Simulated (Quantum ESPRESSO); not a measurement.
# two Cr on Al sites of AlN, 3.07 Å apart: which magnetic order is lowest

Aim: find out which collinear order of two Cr on Al sites of AlN, 3.07 Å apart costs least.

Method: PBE; plane waves with GBRV 1.5 PBE potentials, no spin-orbit coupling, in Quantum ESPRESSO 7.5.

## 1. Set-up

The cell holds 16 atoms: 2 Cr, 8 N and 6 Al. Its edges and angles: a = 6.224 Å, b = 6.224 Å, c = 4.982 Å, α = 90.0°, β = 90.0°, γ = 120.0°. It derives from AlN.

The lattice constants of the host were typed from memory of published values.

## 2. Run 1, typed as ferro ++

The signs are those of the starting moments on the seeded atoms, the atoms that are given a moment.

Contents of pw.in:

```
&CONTROL
  calculation = 'scf'
  prefix = 'pwscf'
  outdir = './tmp'
  pseudo_dir = './pseudo'
  disk_io = 'nowf'
/
&SYSTEM
  ibrav = 0
  celldm(1) = 8
  nat = 16
  ntyp = 3
  ecutwfc = 40
  ecutrho = 280
  nbnd = 64
  occupations = 'smearing'
  smearing = 'fd'
  degauss = 0.00367493
  nspin = 2
  starting_magnetization(1) = 0.2857
  starting_magnetization(2) = 0
  starting_magnetization(3) = 0
/
&ELECTRONS
  conv_thr = 3.2d-08
  electron_maxstep = 150
  mixing_beta = 0.3
/
ATOMIC_SPECIES
Cr     51.9961 cr_pbe_v1.5.uspp.F.UPF
N      14.0070 n_pbe_v1.2.uspp.F.UPF
Al     26.9815 al_pbe_v1.uspp.F.UPF
CELL_PARAMETERS alat
   1.4702069249588    0.0000000000000    0.0000000000000
  -0.7351034624794    1.2732365191053    0.0000000000000
   0.0000000000000    0.0000000000000    1.1768269441107
ATOMIC_POSITIONS crystal
Cr      0.1666666700    0.3333333300    0.0000000000
Cr      0.3333333300    0.1666666700    0.5000000000
N       0.1666666700    0.3333333300    0.3820000000
N       0.3333333300    0.1666666700    0.8820000000
Al      0.1666666700    0.8333333300    0.0000000000
Al      0.3333333300    0.6666666700    0.5000000000
N       0.1666666700    0.8333333300    0.3820000000
N       0.3333333300    0.6666666700    0.8820000000
Al      0.6666666700    0.3333333300    0.0000000000
Al      0.8333333300    0.1666666700    0.5000000000
N       0.6666666700    0.3333333300    0.3820000000
N       0.8333333300    0.1666666700    0.8820000000
Al      0.6666666700    0.8333333300    0.0000000000
Al      0.8333333300    0.6666666700    0.5000000000
N       0.6666666700    0.8333333300    0.3820000000
N       0.8333333300    0.6666666700    0.8820000000
K_POINTS automatic
5 5 5 0 0 0
```

On the command line:

```bash
$ OMP_NUM_THREADS=1 mpirun -n 4 pw.x -nk 4 -in pw.in > pw.out
```

The log of the run:

```text
Program PWSCF v.7.5 starts

     Message from routine setup:
     using ibrav=0 with symmetry is DISCOURAGED, use correct ibrav instead

     K-points division:     npool     =       4
     Subspace diagonalization in iterative solution of the eigenvalue problem:

     G-vector sticks info
     --------------------
     sticks:   dense  smooth     PW     G-vecs:    dense   smooth      PW
     Sum        2677    1519    433                89175    38515    5817

     Using Slab Decomposition

     bravais-lattice index     =            0
     lattice parameter (alat)  =       8.0000  a.u.
     unit-cell volume          =    1127.8987 (a.u.)^3
     number of atoms/cell      =           16
     number of atomic types    =            3
     number of electrons       =        86.00
     number of Kohn-Sham states=           64
     kinetic-energy cutoff     =      40.0000  Ry
     charge density cutoff     =     280.0000  Ry
     scf convergence threshold =      3.2E-08
     mixing beta               =       0.3000
     number of iterations used =            8  plain     mixing
     Exchange-correlation= SLA  PW   PBE  PBE
                           (   1   4   3   4   0   0   0)

     celldm(1)=   8.000000  celldm(2)=   0.000000  celldm(3)=   0.000000
     celldm(4)=   0.000000  celldm(5)=   0.000000  celldm(6)=   0.000000

     crystal axes: (cart. coord. in units of alat)
               a(1) = (   1.470207   0.000000   0.000000 )
               a(2) = (  -0.735103   1.273237   0.000000 )
               a(3) = (   0.000000   0.000000   1.176827 )

     reciprocal axes: (cart. coord. in units 2 pi/alat)
               b(1) = (  0.680176  0.392700 -0.000000 )
               b(2) = (  0.000000  0.785400  0.000000 )
               b(3) = (  0.000000 -0.000000  0.849743 )

     PseudoPot. # 1 for Cr read from file:
     cr_pbe_v1.5.uspp.F.UPF
     Pseudo is Ultrasoft + core correction, Zval = 14.0
     Generated by new atomic code, or converted to UPF format
     Using radial grid of  857 points,  6 beta functions with:
                l(1) =   0
                l(2) =   0
                l(3) =   1
                l(4) =   1
                l(5) =   2
                l(6) =   2
     Q(r) pseudized with  8 coefficients,  rinner =    0.950   0.950   0.950
                                                       0.950   0.950

     PseudoPot. # 2 for N  read from file:
     n_pbe_v1.2.uspp.F.UPF
     Pseudo is Ultrasoft + core correction, Zval =  5.0
     Generated by new atomic code, or converted to UPF format
     Using radial grid of  729 points,  4 beta functions with:
                l(1) =   0
                l(2) =   0
                l(3) =   1
                l(4) =   1
     Q(r) pseudized with  8 coefficients,  rinner =    0.900   0.900   0.900

     PseudoPot. # 3 for Al read from file:
     al_pbe_v1.uspp.F.UPF
     Pseudo is Ultrasoft + core correction, Zval =  3.0
     Generated by new atomic code, or converted to UPF format
     Using radial grid of  893 points,  3 beta functions with:
                l(1) =   0
                l(2) =   1
                l(3) =   2
     Q(r) pseudized with  8 coefficients,  rinner =    0.900   0.900   0.900
                                                       0.900   0.900

     atomic species   valence    mass     pseudopotential
     Cr               14.00    51.99610     Cr( 1.00)
     N                 5.00    14.00700     N ( 1.00)
     Al                3.00    26.98150     Al( 1.00)

     Starting magnetic structure
     atomic species   magnetization
     Cr              0.286
     N               0.000
     Al              0.000

      4 Sym. Ops. (no inversion) found ( 3 have fractional translation)

   Cartesian axes

     site n.     atom                  positions (alat units)
         1        Cr     tau(   1) = (   0.0000000   0.4244122   0.0000000  )
         2        Cr     tau(   2) = (   0.3675517   0.2122061   0.5884135  )
         3        N      tau(   3) = (   0.0000000   0.4244122   0.4495479  )
         4        N      tau(   4) = (   0.3675517   0.2122061   1.0379614  )
         5        Al     tau(   5) = (  -0.3675517   1.0610304   0.0000000  )
         6        Al     tau(   6) = (  -0.0000000   0.8488244   0.5884135  )
         7        N      tau(   7) = (  -0.3675517   1.0610304   0.4495479  )
         8        N      tau(   8) = (  -0.0000000   0.8488244   1.0379614  )
         9        Al     tau(   9) = (   0.7351035   0.4244122   0.0000000  )
        10        Al     tau(  10) = (   1.1026552   0.2122061   0.5884135  )
        11        N      tau(  11) = (   0.7351035   0.4244122   0.4495479  )
        12        N      tau(  12) = (   1.1026552   0.2122061   1.0379614  )
        13        Al     tau(  13) = (   0.3675517   1.0610304   0.0000000  )
        14        Al     tau(  14) = (   0.7351035   0.8488244   0.5884135  )
        15        N      tau(  15) = (   0.3675517   1.0610304   0.4495479  )
        16        N      tau(  16) = (   0.7351035   0.8488244   1.0379614  )

     number of k points=    27  Fermi-Dirac smearing, width (Ry)=  0.0037
                       cart. coord. in units 2pi/alat
        k(    1) = (   0.0000000   0.0000000   0.0000000), wk =   0.0080000
        k(    2) = (   0.0000000   0.0000000   0.1699485), wk =   0.0160000
        k(    3) = (   0.0000000   0.0000000   0.3398970), wk =   0.0160000
        k(    4) = (   0.0000000   0.1570800   0.0000000), wk =   0.0320000
        k(    5) = (   0.0000000   0.1570800   0.1699485), wk =   0.0640000
        [... 22 further k-points ...]

     Dense  grid:    89175 G-vectors     FFT dimensions: (  64,  64,  54)

     Smooth grid:    38515 G-vectors     FFT dimensions: (  48,  48,  40)

     Check: negative core charge=   -0.000002
     Generating pointlists ...
     new r_m :   0.1842 (alat units)  1.4736 (a.u.) for type    1
     new r_m :   0.1842 (alat units)  1.4736 (a.u.) for type    2
     new r_m :   0.1842 (alat units)  1.4736 (a.u.) for type    3

     Initial potential from superposition of free atoms

     starting charge      83.9851, renormalised to      86.0000

     negative rho (up, down):  1.119E-03 5.855E-04
     Starting wfcs are   76 randomized atomic wfcs

     Self-consistent Calculation

     iteration #  1     ecut=    40.00 Ry     beta= 0.30
     Davidson diagonalization with overlap
     ethr =  1.00E-02,  avg # of iterations =  3.6

     negative rho (up, down):  0.000E+00 2.819E-03

     total energy              =    -552.94393475 Ry
     estimated scf accuracy    <       3.83451464 Ry

     total magnetization       =     6.00 Bohr mag/cell
     absolute magnetization    =     6.26 Bohr mag/cell

     iteration #  2     ecut=    40.00 Ry     beta= 0.30
     Davidson diagonalization with overlap
     ethr =  4.46E-03,  avg # of iterations =  2.0

     negative rho (up, down):  0.000E+00 3.981E-03

     total energy              =    -553.36960506 Ry
     estimated scf accuracy    <       0.54310340 Ry

     total magnetization       =     6.00 Bohr mag/cell
     absolute magnetization    =     6.52 Bohr mag/cell

     iteration #  3     ecut=    40.00 Ry     beta= 0.30
     Davidson diagonalization with overlap
     ethr =  6.32E-04,  avg # of iterations =  3.9

     negative rho (up, down):  0.000E+00 5.034E-03

     total energy              =    -553.46350667 Ry
     estimated scf accuracy    <       0.24259974 Ry

     total magnetization       =     6.00 Bohr mag/cell
     absolute magnetization    =     6.37 Bohr mag/cell

     [... further iterations left out ...]

     iteration #  9     ecut=    40.00 Ry     beta= 0.30
     Davidson diagonalization with overlap
     ethr =  2.51E-08,  avg # of iterations =  2.0

     negative rho (up, down):  0.000E+00 7.240E-03

     total energy              =    -553.50111718 Ry
     estimated scf accuracy    <       0.00000342 Ry

     total magnetization       =     6.00 Bohr mag/cell
     absolute magnetization    =     6.40 Bohr mag/cell

     iteration # 10     ecut=    40.00 Ry     beta= 0.30
     Davidson diagonalization with overlap
     ethr =  3.97E-09,  avg # of iterations =  2.3

     negative rho (up, down):  0.000E+00 7.234E-03

     total energy              =    -553.50111881 Ry
     estimated scf accuracy    <       0.00000086 Ry

     total magnetization       =     6.00 Bohr mag/cell
     absolute magnetization    =     6.40 Bohr mag/cell

     iteration # 11     ecut=    40.00 Ry     beta= 0.30
     Davidson diagonalization with overlap
     ethr =  1.00E-09,  avg # of iterations =  2.0

     negative rho (up, down):  0.000E+00 7.233E-03

     total energy              =    -553.50111934 Ry
     estimated scf accuracy    <       0.00000012 Ry

     total magnetization       =     6.00 Bohr mag/cell
     absolute magnetization    =     6.39 Bohr mag/cell

     iteration # 12     ecut=    40.00 Ry     beta= 0.30
     Davidson diagonalization with overlap
     ethr =  1.44E-10,  avg # of iterations =  1.8

     negative rho (up, down):  0.000E+00 7.232E-03

     Magnetic moment per site  (integrated on atomic sphere of radius R)
     atom   1 (R=0.184)  charge= 10.7369  magn=  2.1334
     atom   2 (R=0.184)  charge= 10.7369  magn=  2.1334
     atom   3 (R=0.184)  charge=  4.1538  magn= -0.0407
     atom   4 (R=0.184)  charge=  4.1538  magn= -0.0407
     atom   5 (R=0.184)  charge=  0.4626  magn=  0.0131
     atom   6 (R=0.184)  charge=  0.4626  magn=  0.0131
     atom   7 (R=0.184)  charge=  4.1708  magn=  0.0102
     atom   8 (R=0.184)  charge=  4.1708  magn=  0.0102
     atom   9 (R=0.184)  charge=  0.4626  magn=  0.0131
     atom  10 (R=0.184)  charge=  0.4626  magn=  0.0131
     atom  11 (R=0.184)  charge=  4.1708  magn=  0.0102
     atom  12 (R=0.184)  charge=  4.1708  magn=  0.0102
     atom  13 (R=0.184)  charge=  0.4638  magn=  0.0093
     atom  14 (R=0.184)  charge=  0.4638  magn=  0.0093
     atom  15 (R=0.184)  charge=  4.1796  magn=  0.0074
     atom  16 (R=0.184)  charge=  4.1796  magn=  0.0074

     End of self-consistent calculation

     [... lines left out ...]
     the Fermi energy is    11.1783 ev

!    total energy              =    -553.50111964 Ry
     estimated scf accuracy    <       0.00000002 Ry
     smearing contrib. (-TS)   =      -0.00249669 Ry
     internal energy E=F+TS    =    -553.49862295 Ry

     The total energy is F=E-TS. E is the sum of the following terms:
     one-electron contribution =    -285.38146007 Ry
     hartree contribution      =     189.89491660 Ry
     xc contribution           =    -115.46470934 Ry
     ewald contribution        =    -342.54737013 Ry

     total magnetization       =     6.00 Bohr mag/cell
     absolute magnetization    =     6.39 Bohr mag/cell

     convergence has been achieved in  12 iterations

=------------------------------------------------------------------------------=
   JOB DONE.
=------------------------------------------------------------------------------=
```

Run time: 80 s. Hardware: 4 MPI ranks of Intel Xeon Platinum 8488C (Sapphire Rapids), shared host; peak memory 1.1 GiB.

Spin moment in the atom's sphere by atom:

| atom | spin moment in the atom's sphere (μB) |
| --- | --- |
| Cr1 | 2.13 |
| Cr2 | 2.13 |
| N3 | -0.04 |
| N4 | -0.04 |
| Al5 | 0.01 |
| Al6 | 0.01 |
| N7 | 0.01 |
| N8 | 0.01 |
| Al9 | 0.01 |
| Al10 | 0.01 |
| N11 | 0.01 |
| N12 | 0.01 |
| Al13 | 0.01 |
| Al14 | 0.01 |
| N15 | 0.01 |
| N16 | 0.01 |

Read from the output:

```yaml
smearing_term_ts: 0.03397 eV
magnetization: 5.997 μB
absolute_magnetization: 6.394 μB
final_state: ferromagnetic
```

Spin density in the ac plane at fractional y = 0.167, with atoms of Cr and N and Al within 0.2 Å of it.

Values in e/Å³, 7 rows by 16 columns, each cell a mean:
```
 0.1  0.1  0.1  0.0 -0.1 -0.1  0.0  0.0  0.0  0.0  0.0  0.0  0.0  0.0  0.0  0.0
 0.0  0.0  0.0  0.0  0.0  0.0  0.0  0.0  0.0  0.0  0.0  0.0  0.0  0.0  0.0  0.0
 0.0  0.0  0.0  0.1  0.5  0.8  0.6  0.2  0.0  0.0  0.0  0.0  0.0  0.0  0.0  0.0
 0.0  0.0  0.0  0.2  1.4  2.6  1.8  0.3  0.0  0.0  0.0  0.0  0.0  0.0  0.0  0.0
 0.0  0.0  0.0  0.1  0.2  0.3  0.3  0.1  0.0  0.0  0.0  0.0  0.0  0.0  0.0  0.0
 0.0  0.0  0.0  0.0  0.0  0.0  0.0  0.0  0.0  0.0  0.0  0.0  0.0  0.0  0.0  0.0
 0.1  0.1  0.1  0.0  0.0  0.0  0.0  0.0  0.0  0.0  0.0  0.0  0.0  0.0  0.0  0.0
```
Columns run along a (6.2 Å), rows up along c (5.0 Å). Atoms in or near the plane, at fractional coordinates: Cr at (0.33, 0.50), N at (0.33, 0.88), Al at (0.83, 0.50), N at (0.83, 0.88).

Valence density in the ac plane at fractional y = 0.167, with atoms of Cr and N and Al within 0.2 Å of it. It is the smooth field of the valence electrons, not physical close to the nuclei.

Values in e/Å³, 7 rows by 16 columns, each cell a mean:
```
 0  0  0  1  2  3  3  1  0  0  0  1  2  3  3  1
 0  0  0  0  1  2  1  1  0  0  0  0  1  2  1  1
 0  0  0  0  2  5  3  1  0  0  0  0  0  0  0  0
 0  0  0  1  8 11 10  1  0  0  0  0  0  1  0  0
 0  0  0  0  1  2  1  0  0  0  0  0  0  0  0  0
 0  0  0  0  0  0  0  0  0  0  0  0  0  0  0  0
 0  0  0  0  1  1  1  0  0  0  0  0  1  1  1  0
```
Columns run along a (6.2 Å), rows up along c (5.0 Å). Atoms in or near the plane, at fractional coordinates: Cr at (0.33, 0.50), N at (0.33, 0.88), Al at (0.83, 0.50), N at (0.83, 0.88).

(Part 1 of 2 ends here.)

[Logs and program files are shortened in this print: banners, set-up blocks, solver, clock and traceback lines can be left out without a mark of their own.]

[Logs are printed without paths, hosts, clocks, repeated set-up lines and the standing remarks that a program may print on its own settings, such as how far it seeks lower states.]

[Hosts, paths, dates, database ids (printed as entryN), source tags and the programs' standing remarks are cut or masked in the printed files.]

[Where a cell is said to come from a database of computed structures, the database is the Materials Project.]
